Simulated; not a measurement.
# Simulated STM of 1T-MnBr2, 2 layers, AB, part 2 of 2

What would an STM show on 1T-MnBr2, 2 layers, AB at several biases?

Plane-wave DFT, r2SCAN-D4, built-in PAW (the session's first sound run).

So far. Step 2 (Relaxing the slab): The lattice constant a goes from 3.534 to 3.848 Å.

## Step 3: Band densities for the images (continued)

Band density in the ca plane at fractional y = 0.000, with atoms of Mn and Br within 0.2 Å of it.

Values in units of 1e-1 Å⁻³, 6 rows by 16 columns, each cell a mean:
```
0.0 0.0 0.0 0.0 0.0 0.0 0.0 0.0 3.5 2.5 0.0 0.0 0.2 0.7 0.7 0.0
0.0 0.0 0.0 0.0 0.0 0.0 0.1 0.1 0.1 0.1 0.1 0.1 0.1 0.4 0.2 0.0
0.0 0.0 0.0 0.0 0.0 0.0 0.1 0.3 0.1 0.1 0.3 0.1 0.0 0.1 0.0 0.0
0.0 0.0 0.0 0.0 0.0 0.0 0.1 0.2 0.0 0.1 0.2 0.1 0.0 0.1 0.0 0.0
0.0 0.0 0.0 0.0 0.0 0.0 0.0 0.1 0.4 0.4 0.1 0.0 0.1 0.6 0.3 0.0
0.0 0.0 0.0 0.0 0.0 0.0 0.0 0.0 5.4 3.6 0.0 0.0 0.3 0.5 0.8 0.1
```
Columns run along c (16.0 Å, from fractional 0.05 to 0.65 of the cell), rows up along a (3.8 Å). Atoms in or near the plane, at fractional coordinates: Mn at (0.38, 0.00), Br at (0.56, 0.00).

Band density in the ca plane at fractional y = 0.000, with atoms of Mn and Br within 0.2 Å of it.

Ten steps, logarithmic in the rise over the least value, from '0' (0.0 Å⁻³) to '9' (1.9 Å⁻³), each cell a mean:
```
11111111111111111111113798411111112443454211
11111111111111111111112454311111112344443111
11111111111111111112211121112211111233322111
11111111111111111122221111122221111112111111
11111111111111111123332111223322111111111111
11111111111111111123322111223321111111111111
11111111111111111122221111122221111122221111
11111111111111111111112233211111112334432111
11111111111111111111113676311111112444443211
11111111111111111111113898411111113440254211
```
Columns run along c (16.0 Å, from fractional 0.05 to 0.65 of the cell), rows up along a (3.8 Å). Atoms in or near the plane, at fractional coordinates: Mn at (0.38, 0.00), Br at (0.56, 0.00).

Over the biases and setpoints the corrugation runs from 0.089 to 0.94 Å.

## Step 4: Varying the input

A run with a changed input: it repeats the earlier run that gave the images with kpoints.mp_grid.grid from [18, 18, 1] to [5, 5, 1]; its output block differs too.

File input.yaml:

```yaml
crystal:
  lattice:
    - [3.8478899743, 0.0, 0.0]
    - [-1.9239449871, 3.3323704687, 0.0]
    - [0.0, 0.0, 26.3645076139]
  atoms:
    - { symbol: Br, position: [0.6666666667, 0.3333333333, 0.3224031385], spin: 0.09 }
    - { symbol: Mn, position: [0.0, 0.0, 0.3798227703], spin: 4.52 }
    - { symbol: Br, position: [0.3333333333, 0.6666666667, 0.4371309956], spin: 0.09 }
    - { symbol: Br, position: [0.0, 0.0, 0.5628690044], spin: 0.09 }
    - { symbol: Mn, position: [0.3333333333, 0.6666666667, 0.6201772297], spin: 4.52 }
    - { symbol: Br, position: [0.6666666667, 0.3333333333, 0.6775968615], spin: 0.09 }
magnetization:
  spin_polarized: true
kpoints:
  mp_grid: { grid: [5, 5, 1] }
hamiltonian:
  xc: r2scan
  dispersion: d4
scf:
  occupations: { method: fermi_dirac, width: 0.05 }
  convergence: { dr2_threshold: 1.0e-09 }
  n_extra_bands: 13
efield:
  axis: 3
  dipole_correction: true
  ramp_position: 0.97
  ramp_width: 0.06
output:
  band_densities: [{ e_range: [-2.0, 0] }, { e_range: [0, 2.0] }]
  write_potential: true
  write_density: true
  volumetric_format: npy
```

The run is started by

```sh
$ dft run input.yaml --threads 4 --pin off --max-ram 12288MiB --backend cpu --events-out ev --progress --plain --runs-dir out
```

The job ended after 23 s (4 threads of Arm Neoverse V2, shared host; peak memory 1.4 GiB).

| quantity | this run | earlier run | difference |
| --- | --- | --- | --- |
| ionisation energy, upper face (eV) | 6.499 | 6.499 | -6.5e-4 |
| electron affinity, upper face (eV) | 3.840 | 3.880 | -0.040 |
| gap on the k-mesh (eV) | 2.659 | 2.619 | 0.040 |
| decay constant at -2 V (Å⁻¹) | 1.511 | 1.512 | -0.0010 |
| corrugation at -2 V, setpoint from 2.5 Å (Å) | 0.6382 | 0.6462 | -0.0080 |
| corrugation at -2 V, setpoint from 2.5 Å, polarised tip (Å) | 0.6408 | 0.6479 | -0.0071 |
| decay constant at +2 V (Å⁻¹) | 1.148 | 1.104 | 0.043 |
| corrugation at +2 V, setpoint from 2.5 Å (Å) | 0.7794 | 0.9410 | -0.16 |

What moves beyond 0.01 in its unit (for the dipole 0.5 % and 5e-5 e·Å, for corrugations under 0.1 Å a tenth of their size): corrugation at +2 V, setpoint from 2.5 Å (-0.162 Å), decay constant at +2 V (+0.0432 Å⁻¹), electron affinity, upper face (-0.0402 eV) and gap on the k-mesh (+0.0396 eV).

The change shows in the results, which are not taken further.

## Step 5: A changed input: efield.ramp_width = 0.04

Another changed input: it repeats the earlier run that gave the images with efield.ramp_width from 0.06 to 0.04; its output block differs too.

input.yaml, as its differences from that of step 4:

```diff
@@ -15,3 +15,3 @@
 kpoints:
-  mp_grid: { grid: [5, 5, 1] }
+  mp_grid: { grid: [18, 18, 1] }
 hamiltonian:
@@ -27,3 +27,3 @@
   ramp_position: 0.97
-  ramp_width: 0.06
+  ramp_width: 0.04
 output:
```

Run time: 2 min. Hardware: 4 threads; peak memory 2.3 GiB; 7.6 min of CPU time.

Numbers from this step:

```yaml
dipole_along_the_normal: -2.20e-7 e·Å
```

Tip height over the top atom over a1 and a2. Constant current at the density 1.351e-04 e/Å^3, sample bias -2 V.

Ten even steps from '0' (2.13 Å) to '9' (2.77 Å), each cell a mean:
```
000112334445555555544332211000
011112233344444444433222111100
111122222333333333222222111111
222222222222222222222222222222
333222111111111111222333333333
443322110000001112233444455544
544332110000001223345555666655
554432100000012334556666776666
654432100001123455667777777776
655432110012234566778888888777
655432111123345677888899888877
654432111234556778899999998877
654322222345567889999999998877
554322223445678899999999998876
543222233456778899999999988776
433222234566788999999999887765
332222334567788999999998877654
221112345567788999999888776543
211112345567788888888877665432
100112345566778888877766544321
000112344566677777776655433210
000112334556666666665544322100
```
Columns: a1 from 0 to 0.967; rows upwards: a2 from 0 to 0.967.

Tip height over the top atom over a1 and a2. Constant current at the density 8.174e-05 e/Å^3, sample bias -2 V, tip polarisation 0.4 along the up spin.

Values in Å, 12 rows by 16 columns, each cell a mean:
```
2.18 2.21 2.26 2.32 2.37 2.42 2.45 2.46 2.46 2.44 2.40 2.35 2.30 2.24 2.19 2.17
2.26 2.26 2.27 2.28 2.30 2.32 2.33 2.33 2.33 2.31 2.29 2.28 2.27 2.26 2.26 2.26
2.36 2.33 2.29 2.25 2.22 2.21 2.20 2.21 2.23 2.26 2.30 2.34 2.37 2.39 2.39 2.38
2.44 2.39 2.31 2.24 2.17 2.14 2.15 2.20 2.27 2.35 2.41 2.46 2.50 2.51 2.51 2.49
2.50 2.43 2.33 2.24 2.16 2.15 2.21 2.31 2.41 2.49 2.55 2.59 2.62 2.62 2.60 2.57
2.53 2.44 2.33 2.24 2.20 2.24 2.34 2.44 2.53 2.60 2.65 2.68 2.69 2.68 2.65 2.60
2.52 2.42 2.32 2.26 2.27 2.36 2.46 2.56 2.64 2.69 2.73 2.74 2.74 2.72 2.67 2.61
2.48 2.37 2.29 2.28 2.35 2.45 2.55 2.63 2.70 2.74 2.76 2.76 2.75 2.71 2.65 2.57
2.40 2.31 2.27 2.31 2.41 2.51 2.60 2.67 2.72 2.75 2.76 2.75 2.72 2.67 2.59 2.50
2.30 2.24 2.26 2.34 2.44 2.54 2.62 2.67 2.71 2.73 2.72 2.70 2.66 2.59 2.51 2.41
2.20 2.20 2.26 2.35 2.45 2.53 2.60 2.64 2.66 2.67 2.65 2.61 2.55 2.47 2.38 2.28
2.15 2.18 2.26 2.34 2.43 2.49 2.54 2.57 2.58 2.57 2.54 2.49 2.42 2.34 2.26 2.18
```
Columns: a1 from 0 to 0.967; rows upwards: a2 from 0 to 0.967.

Tip height over the top atom over a1 and a2. Constant current at the density 3.594e-05 e/Å^3, sample bias +2 V.

Ten even steps from '_' (1.88 Å) to '@' (2.81 Å), each cell a mean:
```
____....::----====++++**************++++++====----::....____
......::::----====++++++++++++++++++++======----::::........
::::::::------======++++++++++++++======------::::::::::::::
------------==========================----------------------
============================================================
++==========================================++++++++++++++++
++++++++============================++++++++****************
****++++++====================++++++++******############****
****++++++==================++++******######%%%%%%%%########
##****++++==============++++++****####%%%%%%%%%%%%%%%%%%####
##****++++============++++++**######%%%%%%@@@@@@@@%%%%%%%%##
##**++++============++++****####%%%%@@@@@@@@@@@@@@@@%%%%%%##
****++++============++++**####%%%%@@@@@@@@@@@@@@@@@@%%%%%%##
**++++============++++**####%%%%@@@@@@@@@@@@@@@@@@@@%%%%####
++++====------====++****##%%%%@@@@@@@@@@@@@@@@@@@@%%%%####**
++==----------==++++**####%%%%@@@@@@@@@@@@@@@@@@@@%%%%##****
==----::::----==++****##%%%%%%@@@@@@@@@@@@@@@@%%%%%%##****++
--::::::::----==++****##%%%%%%@@@@@@@@@@@@@@%%%%####**++++==
::......::----==++****####%%%%%%@@@@@@%%%%%%%%####**++++==--
........::----==++****####%%%%%%%%%%%%%%######****++==--::::
______..::----==++******##################****++++==--::....
______..::----==++++******##########******++++====--::..____
```
Columns: a1 from 0 to 0.967; rows upwards: a2 from 0 to 0.967.

Tip height over the top atom over a1 and a2. Constant current at the density 5.016e-05 e/Å^3, sample bias +2 V, tip polarisation 0.4 along the up spin.

Ten even steps from '_' (1.87 Å) to '@' (2.81 Å), each cell a mean:
```
____....::----====++++****************++++====----::....____
......::::----====++++++++++++++++++++======----::::........
::::::::------======++++++++++++++======------::::::::::::::
------------============================--------------------
============================================================
++========================================++++++++++++++++++
++++++++============================++++++******************
****++++++====================++++++++******############****
******++++================++++++******######%%%%%%%%########
##****++++==============++++++****####%%%%%%%%%%%%%%%%%%####
##****++++============++++****######%%%%%%@@@@@@@@%%%%%%%%##
##**++++============++++****####%%%%@@@@@@@@@@@@@@@@%%%%%%##
****++++============++****####%%%%@@@@@@@@@@@@@@@@@@%%%%%%##
**++++============++++**####%%%%@@@@@@@@@@@@@@@@@@@@%%%%####
**++====------====++****##%%%%@@@@@@@@@@@@@@@@@@@@%%%%####**
++====--------==++++**####%%%%@@@@@@@@@@@@@@@@@@@@%%%%##****
==----::::----==++****##%%%%%%@@@@@@@@@@@@@@@@%%%%%%##****++
--::::::::----==++****##%%%%%%@@@@@@@@@@@@@@%%%%####****++==
::::....::--====++****####%%%%%%@@@@@@%%%%%%%%####**++++==--
........::--====++****####%%%%%%%%%%%%%%%%####****++==----::
______..::----==++****####################****++++==--::....
______..::----==++++******##########******++++====--::..____
```
Columns: a1 from 0 to 0.967; rows upwards: a2 from 0 to 0.967.

| quantity | this run | earlier run | difference |
| --- | --- | --- | --- |
| ionisation energy, upper face (eV) | 6.499 | 6.499 | -8.5e-7 |
| electron affinity, upper face (eV) | 3.880 | 3.880 | -6.3e-7 |
| gap on the k-mesh (eV) | 2.619 | 2.619 | -2.2e-7 |
| decay constant at -2 V (Å⁻¹) | 1.512 | 1.512 | -9.4e-8 |
| corrugation at -2 V, setpoint from 2.5 Å (Å) | 0.6462 | 0.6462 | -5.3e-10 |
| corrugation at -2 V, setpoint from 2.5 Å, polarised tip (Å) | 0.6479 | 0.6479 | -1.6e-9 |
| decay constant at +2 V (Å⁻¹) | 1.104 | 1.104 | 1.5e-7 |
| corrugation at +2 V, setpoint from 2.5 Å (Å) | 0.9410 | 0.9410 | -5.8e-8 |

Nothing in the table moves by 0.01 in its unit.

## Step 6: Results

- ionisation energy, upper face: 6.50 eV
- filled states, sample bias -2 V, setpoint the mean density at 2.5 Å: corrugation 0.65 Å, highest over Br
- filled states, sample bias -2 V, setpoint the mean density at 4 Å: corrugation 0.30 Å, highest over Br
- filled states, sample bias -3 V, setpoint the mean density at 2.5 Å: corrugation 0.66 Å, highest over Br
- filled states, sample bias -3 V, setpoint the mean density at 4 Å: corrugation 0.25 Å, highest over Br
- empty states, sample bias +2 V, setpoint the mean density at 2.5 Å: corrugation 0.94 Å, highest over Br
- empty states, sample bias +2 V, setpoint the mean density at 4 Å: corrugation 0.26 Å, highest over Br
- empty states, sample bias +3 V, setpoint the mean density at 2.5 Å: corrugation 0.36 Å, highest over Br
- empty states, sample bias +3 V, setpoint the mean density at 4 Å: corrugation 0.089 Å, highest over Br

In words: The bright spots lie over Br in the filled states and over Br in the empty states, with corrugations from 0.089 to 0.94 Å. Between 3 and 5 Å the density falls as exp(−2κz) with κ from 0.94 to 1.51 Å⁻¹, so the current drops by a factor of 6.5 to 21 per ångström. A spin-polarised tip changes the corrugation; over all biases run the largest change is from 0.66 to 0.68 Å. Biases count from the Fermi level of the run, which lies in the gap, so windows that don't reach a band edge give no image. The Tersoff-Hamann model takes an s-wave tip and leaves out forces between tip and sample. Images nearer than 3 Å are at the edge of what it can describe. The magnetic order is the one reached from the typed start; other orders were not compared. Spin-orbit coupling is left out.

[Logs are printed without paths, hosts, clocks, repeated set-up lines and the standing remarks that a program may print on its own settings, such as how far it seeks lower states.]

[Hosts, paths, dates, database ids (printed as entryN), source tags and the programs' standing remarks are cut or masked in the printed files.]
